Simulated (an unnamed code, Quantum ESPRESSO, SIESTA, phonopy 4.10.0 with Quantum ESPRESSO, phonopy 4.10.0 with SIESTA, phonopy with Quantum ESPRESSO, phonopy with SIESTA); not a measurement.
## MgSi3 (Fm-3m): frozen phonons in the unit cell

Aim: the zone-centre modes of MgSi3 (Fm-3m) from the forces on displaced atoms, in more than one program.

Program: Quantum ESPRESSO 7.5. Level of theory: DFT PBE, scalar-relativistic, plane waves, JTH PAW pseudopotentials (first level). Results are calculated unless marked as measured.

Report form: the programs' logs are mostly left out.

The structure was built from a prototype and need not be the compound's stable phase.

### Step 1. The starting structure

Symmetry: Fm-3m, No. 225, cubic system. The conventional cell has a = 6.392 Å, b = 6.392 Å, c = 6.392 Å, α = 90.00°, β = 90.00°, γ = 90.00°. Nearest to Mg lie 14 Si at 2.77 to 3.20 Å. Nearest to Si lie 8 Si at 2.77 Å and 6 Mg at 3.20 Å. Nearest to Si lie 4 Si at 2.77 Å and 4 Mg at 2.77 Å. Farther neighbours are not listed.

### Step 2. A probe with smearing

A cheap run with smearing and empty bands tells whether the crystal has a gap, which sets the smearing width and the k meshes later on.

This step: DFT PBE, scalar-relativistic, plane waves, PAW; PAW set soft_1 (unnamed code).

Contents of input.yaml:

```yaml
crystal:
  lattice:
    - [-3.1958279, 0.0, 3.1958279]
    - [0.0, 3.1958279, 3.1958279]
    - [-3.1958279, 3.1958279, 0.0]
  atoms:
    - { symbol: Mg, position: [0.0, 0.0, 0.0] }
    - { symbol: Si, position: [0.5, 0.5, 0.5] }
    - { symbol: Si, position: [0.75, 0.75, 0.75] }
    - { symbol: Si, position: [0.25, 0.25, 0.25] }
kpoints:
  mp_grid: { grid: [6, 6, 6] }
hamiltonian:
  xc: pbe
  pseudopotentials: { kind: paw, paw: { folder: soft_1 } }
scf:
  occupations: { method: gaussian, width: 0.1 }
output:
  forces: true
  stress: true
  eigenvalues: true
```

The run is started by

```bash
> dft run input.yaml --threads 4 --pin off --max-ram 9216MiB --backend cpu --events-out ev --progress --plain --runs-dir out
```

The job ended after 0.57 s (4 threads of Intel Xeon at 2.70GHz, shared host; peak memory 0.32 GiB; 1.5 s of CPU time).

Worked out from the results:

* pressure: -0.5621 GPa
* volume per atom: 16.32 Å³
* gap on the k-mesh: 0 eV

No gap opens on this mesh, so smearing is kept; the start stands at -0.56 GPa.

### Step 3. The level's own cell, Quantum ESPRESSO PBE

A level has its own equilibrium cell, which is sought here; levels that aren't relaxed below take the first one's cell. Plane waves with JTH PAW potentials: the basis doesn't move with the atoms and converges with the cutoff.

This step: DFT PBE, scalar-relativistic, plane waves, JTH PAW pseudopotentials (Quantum ESPRESSO 7.5).

Contents of relax.py:

```python
import os
import numpy as np
from ase.io import read, write
from ase.calculators.espresso import Espresso, EspressoProfile
from ase.constraints import FixSymmetry
from ase.optimize import BFGS
from ase.filters import FrechetCellFilter

def calculator(label):
    return Espresso(profile=EspressoProfile(command='mpirun -n 4 pw.x -nk 4', pseudo_dir=os.path.abspath('pseudo')), directory=label,
                    pseudopotentials={'Mg': 'Mg.upf', 'Si': 'Si.upf'}, kpts=(12, 12, 12),
                    input_data=dict(ecutwfc=68.0, ecutrho=340.0, occupations='smearing', smearing='fd', degauss=0.00735, conv_thr=1e-10,
                                    mixing_beta=0.7, electron_maxstep=200, tprnfor=True, tstress=True, disk_io='none'))

atoms = read('POSCAR')
atoms.set_constraint(FixSymmetry(atoms, symprec=1e-3))
atoms.calc = calculator('relax')
opt = BFGS(FrechetCellFilter(atoms), trajectory='relax.traj')
if not opt.run(fmax=0.002, steps=80):
    raise RuntimeError('relaxation not converged')
print('cell', atoms.cell.cellpar().round(4), 'volume per atom', round(atoms.get_volume() / len(atoms), 4))
```

Contents of POSCAR:

```
Mg Si
 1.0000000000000000
    -3.1958278999999998    0.0000000000000000    3.1958278999999998
     0.0000000000000000    3.1958278999999998    3.1958278999999998
    -3.1958278999999998    3.1958278999999998    0.0000000000000000
 Mg  Si 
   1   3
Direct
 -0.0000000000000000  0.0000000000000000 -0.0000000000000000
  0.5000000000000000  0.5000000000000000  0.5000000000000000
  0.7500000000000000  0.7500000000000000  0.7500000000000000
  0.2500000000000000  0.2500000000000000  0.2500000000000000
```

The run is started by

```bash
> python relax.py
```

Step by step:

```csv
step,energy less that of the first step (eV),volume (Å³)
1,0.0000,65.28
2,-0.0001,65.31
3,-0.0004,65.66
```

| conventional cell, symmetrised | before | after | change |
| --- | --- | --- | --- |
| a (Å) | 6.392 | 6.404 | +0.2 % |
| b (Å) | 6.392 | 6.404 | +0.2 % |
| c (Å) | 6.392 | 6.404 | +0.2 % |
| volume (Å³/atom) | 16.32 | 16.41 | +0.6 % |

Final coordinates:

```cif
data_structure
_symmetry_space_group_name_H-M 'P 1'
_symmetry_Int_Tables_number 1
_cell_length_a 4.5283
_cell_length_b 4.5283
_cell_length_c 4.5283
_cell_angle_alpha 60.000
_cell_angle_beta 60.000
_cell_angle_gamma 60.000
_cell_volume 65.66
loop_
_atom_site_label
_atom_site_type_symbol
_atom_site_fract_x
_atom_site_fract_y
_atom_site_fract_z
_atom_site_occupancy
Mg1 Mg 0.00000 0.00000 0.00000 1
Si2 Si 0.50000 0.50000 0.50000 1
Si3 Si 0.75000 0.75000 0.75000 1
Si4 Si 0.25000 0.25000 0.25000 1
```

Numbers from this step:

```
volume per atom : 16.41 Å³
```

The cutoff is raised for this step, since the stress converges more slowly than the forces and a low one would shrink the cell.

### Step 4. Forces on displaced atoms, Quantum ESPRESSO PBE (own cell)

At the zone centre all cells move alike, so single atoms of the unit cell are moved, by 0.02 Å along the few directions that symmetry leaves unlike.

Contents of forces.py:

```python
import os
import numpy as np
from ase.io import read, write
from ase.calculators.espresso import Espresso, EspressoProfile
from glob import glob

def calculator(label):
    return Espresso(profile=EspressoProfile(command='mpirun -n 4 pw.x -nk 4', pseudo_dir=os.path.abspath('pseudo')), directory=label,
                    pseudopotentials={'Mg': 'Mg.upf', 'Si': 'Si.upf'}, kpts=(12, 12, 12),
                    input_data=dict(ecutwfc=50.0, ecutrho=250.0, occupations='smearing', smearing='fd', degauss=0.00735, conv_thr=1e-10,
                                    mixing_beta=0.7, electron_maxstep=200, tprnfor=True, tstress=False, disk_io='none'))

forces = []
for name in sorted(glob('POSCAR-*')):
    atoms = read(name, format='vasp')
    atoms.calc = calculator(name.replace('POSCAR', 'disp'))
    forces.append(atoms.get_forces())
    print(name, 'energy', round(atoms.get_potential_energy(), 6), 'eV  largest force', round(float(abs(forces[-1]).max()), 5), 'eV/A', flush=True)
np.save('forces.npy', np.array(forces))
```

Contents of POSCAR:

```
Mg Si
 1.0000000000000000
    -3.2019900999999984    0.0000000000000000    3.2019900999999988
     0.0000000000000000    3.2019900999999984    3.2019900999999980
    -3.2019900999999984    3.2019900999999984    0.0000000000000000
 Mg  Si 
   1   3
Direct
  0.0000000000000000  0.0000000000000000 -0.0000000000000000
  0.5000000000000001  0.4999999999999999  0.5000000000000000
  0.7500000000000001  0.7500000000000000  0.7500000000000000
  0.2500000000000001  0.2500000000000000  0.2500000000000000
```

Contents of displace.py:

```python
import phonopy
from phonopy.interface.calculator import read_crystal_structure, write_supercells_with_displacements

cell, info = read_crystal_structure('POSCAR', interface_mode='vasp')
ph = phonopy.Phonopy(cell, supercell_matrix=[1, 1, 1], primitive_matrix='P')
ph.generate_displacements(distance=0.02)
write_supercells_with_displacements('vasp', ph.supercell, ph.supercells_with_displacements)
ph.save('phonopy_disp.yaml')
print(len(ph.supercells_with_displacements), 'displaced supercells of', len(ph.supercell), 'atoms')
```

The run is started by

```bash
> python displace.py
> python forces.py
```

The largest force components lie between 0.018 and 0.052 eV/Å. The forces are taken at 50 Ry, well under the cutoff of the relaxation, so they carry a larger basis error.

### Step 5. From forces to phonons, Quantum ESPRESSO PBE (own cell)

Forces over shifts give the constants, symmetry fills in the rest, and the drift of the forces is removed so that the acoustic modes vanish at Γ.

Contents of phonons.py:

```python
import numpy as np
import phonopy

ph = phonopy.load('phonopy_disp.yaml', produce_fc=False, is_nac=False)
f = np.load('forces.npy')
ph.forces = f - f.mean(axis=1, keepdims=True)
ph.produce_force_constants()
ph.symmetrize_force_constants()
ph.run_qpoints([[0, 0, 0]])
print('THz', np.round(ph.qpoints.frequencies[0], 3))
ph.set_irreps([0, 0, 0], degeneracy_tolerance=0.05)
ph.show_irreps()
```

The run is started by

```bash
> python phonons.py
```

Numbers from this step:

```
highest optical zone-centre mode (no LO-TO term) : 249.2 cm⁻¹
lowest optical zone-centre mode                  : 123.1 cm⁻¹
```

No LO-TO term; unit eigenvectors of the mass-weighted matrix. Modes at Γ, with each element's share of the kinetic energy:

```csv
mode,frequency (cm⁻¹),symmetry,Mg %,Si %
1,0.0,T1u,22,78
2,0.0,T1u,22,78
3,0.0,T1u,22,78
4,123.1,T1u,9,91
5,123.1,T1u,9,91
6,123.1,T1u,9,91
7,146.5,T2g,0,100
8,146.5,T2g,0,100
9,146.5,T2g,0,100
10,249.2,T1u,69,31
11,249.2,T1u,69,31
12,249.2,T1u,69,31
```

Displacements in mode 5 (123.1 cm⁻¹), the largest set to 1:
```
Mg1  0.00 -0.25 -0.37
Si2  0.01  0.69  1.00
Si3  0.00 -0.23 -0.34
Si4  0.00 -0.23 -0.34
```

Displacements in mode 8 (146.5 cm⁻¹), the largest set to 1:
```
Mg1  0.00  0.00  0.00
Si2  0.00  0.00  0.00
Si3  0.69  0.59  1.00
Si4 -0.69 -0.59 -1.00
```

The lowest optical mode at Γ lies at 123 cm⁻¹.

### Step 6. Displaced cells, SIESTA PBE DZP

Strictly confined atomic orbitals (DZP) keep the basis small; forces then carry an error of the basis and a ripple from the real-space grid.

This step: DFT PBE, numerical atomic orbitals (DZP), PseudoDojo norm-conserving pseudopotentials converted to PSML (SIESTA 5.4.2).

Contents of forces.py:

```python
import os
import numpy as np
from ase.io import read, write
from ase.units import Rydberg
from ase.calculators.siesta import Siesta
from ase.calculators.siesta.parameters import Species
from glob import glob

def calculator(label):
    return Siesta(label='siesta', directory=label, command='mpirun -n 4 siesta < PREFIX.fdf > PREFIX.out', xc='PBE', basis_set='DZP',
                  energy_shift=0.01 * Rydberg, mesh_cutoff=800 * Rydberg, spin='non-polarized', pseudo_path=os.path.abspath('pseudo'), symlink_pseudos=True,
                  species=[Species(symbol=e, basis_set='DZP', pseudopotential=e + '.psml') for e in ['Mg', 'Si']],
                  fdf_arguments={'kgrid.MonkhorstPack': ['12 0 0 0.0', '0 12 0 0.0', '0 0 12 0.0'], 'SCF.DM.Tolerance': 1e-6, 'MaxSCFIterations': 200, 'SCF.MustConverge': True,
                                 'ElectronicTemperature': '0.1 eV', 'SCF.Mixer.Weight': 0.2, 'SCF.Mixer.History': 8, 'Diag.ParallelOverK': True,
                                 'Grid.CellSampling': ['0.5 0.5 0.0', '0.5 0.0 0.5', '0.0 0.5 0.5']})

forces = []
for name in sorted(glob('POSCAR-*')):
    atoms = read(name, format='vasp')
    atoms.calc = calculator(name.replace('POSCAR', 'disp'))
    forces.append(atoms.get_forces())
    print(name, 'energy', round(atoms.get_potential_energy(), 6), 'eV  largest force', round(float(abs(forces[-1]).max()), 5), 'eV/A', flush=True)
np.save('forces.npy', np.array(forces))
```

POSCAR is that of step 4.

displace.py is that of step 4.

The run is started by

```bash
> python displace.py
> python forces.py
```

Worked out from the results:

| Quantity | Value |
| --- | --- |
| net force left over, by displaced cell | 0.00409, 1.10e-4, 5.00e-4 eV/Å |

The largest force components lie between 0.028 and 0.085 eV/Å.

### Step 7. Force constants by phonopy, SIESTA PBE DZP

phonons.py is that of step 5.

The run is started by

```bash
> python phonons.py
```

Numbers from this step:

```
highest optical zone-centre mode (no LO-TO term) : 299.1 cm⁻¹
lowest optical zone-centre mode                  : 162.5 cm⁻¹
```

No LO-TO term; unit eigenvectors of the mass-weighted matrix. The modes at Γ (shares of kinetic energy by element, %):

```
mode  frequency (cm⁻¹)  symmetry  Mg %  Si %
   1               0.0       T1u    22    78
   2               0.0       T1u    22    78
   3               0.0       T1u    22    78
   4             162.5       T1u     6    94
   5             162.5       T1u     6    94
   6             162.5       T1u     6    94
   7             178.2       T2g     0   100
   8             178.2       T2g     0   100
   9             178.2       T2g     0   100
  10             299.1       T1u    72    28
  11             299.1       T1u    72    28
  12             299.1       T1u    72    28
```

The highest optical mode goes from 249 cm⁻¹ in the first level to 299 cm⁻¹ in the same cell.

### Step 8. The two compared: Quantum ESPRESSO PBE JTH PAW 50 (own cell) and SIESTA PBE DZP

Both runs label their modes, so like is set beside like.

Worked out from the results:

* root-mean-square difference: 41.01 cm⁻¹
* largest difference: 49.93 cm⁻¹

Optical modes, paired by symmetry label. Frequencies side by side, by row:

```csv
q (reciprocal lattice),mode,Quantum ESPRESSO PBE JTH PAW 50 (own cell) (cm⁻¹),SIESTA PBE DZP (cm⁻¹)
0 0 0,4,123.1,162.5
0 0 0,5,123.1,162.5
0 0 0,6,123.1,162.5
0 0 0,7,146.5,178.2
0 0 0,8,146.5,178.2
0 0 0,9,146.5,178.2
0 0 0,10,249.2,299.1
0 0 0,11,249.2,299.1
0 0 0,12,249.2,299.1
```

The largest difference on the solved modes is 49.9 cm⁻¹, 20 % of the first level's highest frequency, on a mode that goes from 249 to 299 cm⁻¹. With one functional a miss of this size is no scatter between programs: it points to the atomic-orbital basis or the pseudopotentials of the second run.

### Step 9. The ladder

Results are set side by side.

Optical modes at the zone centre, no LO-TO term. Levels:

```csv
level,volume (Å³/atom),highest (cm⁻¹),median (cm⁻¹),lowest optical (cm⁻¹),imaginary modes
Quantum ESPRESSO PBE JTH PAW 50 (own cell),16.41,249.2,146.5,123.1,0
SIESTA PBE DZP,16.41,299.1,178.2,162.5,0
```

The highest mode spans 249.2 to 299.1 cm⁻¹ over the rows.

### Step 10. Summary of results

| Quantity | Value |
| --- | --- |
| space group after relaxation | Fm-3m |
| highest and lowest optical mode, Quantum ESPRESSO PBE JTH PAW 50 (own cell) | 249 and 123 cm⁻¹ |
| highest and lowest optical mode, SIESTA PBE DZP | 299 and 162 cm⁻¹ |
| highest optical zone-centre mode (no LO-TO term) (first level) | 249.2 cm⁻¹ |

What this shows: With Quantum ESPRESSO PBE the optical modes of MgSi3 at the zone centre run from 123 to 249 cm⁻¹, so it is stable at Γ. In the first level's cell, SIESTA PBE DZP misses Quantum ESPRESSO PBE JTH PAW 50 by 16 % of its highest frequency (root mean square). No row of the table has an imaginary mode at the zone centre; other wavevectors were not solved. These are harmonic frequencies at zero temperature: anharmonic shifts and linewidths and thermal expansion are left out. In a metal the frequencies hang on the k mesh and the smearing, most of all near Kohn anomalies. The structure is a hypothetical one, built on a prototype. The electrons are smeared by 0.1 eV in the forces, which acts like an electron temperature; in a metal or semimetal, modes can move by several per cent with it and with the k mesh.

[Host names and launcher messages were left out of these logs when they were recorded.]

[Logs are printed without paths, hosts, clocks, repeated set-up lines and the standing remarks that a program may print on its own settings, such as how far it seeks lower states.]

[Hosts, paths, dates, database ids (printed as entryN), source tags and the programs' standing remarks are cut or masked in the printed files.]
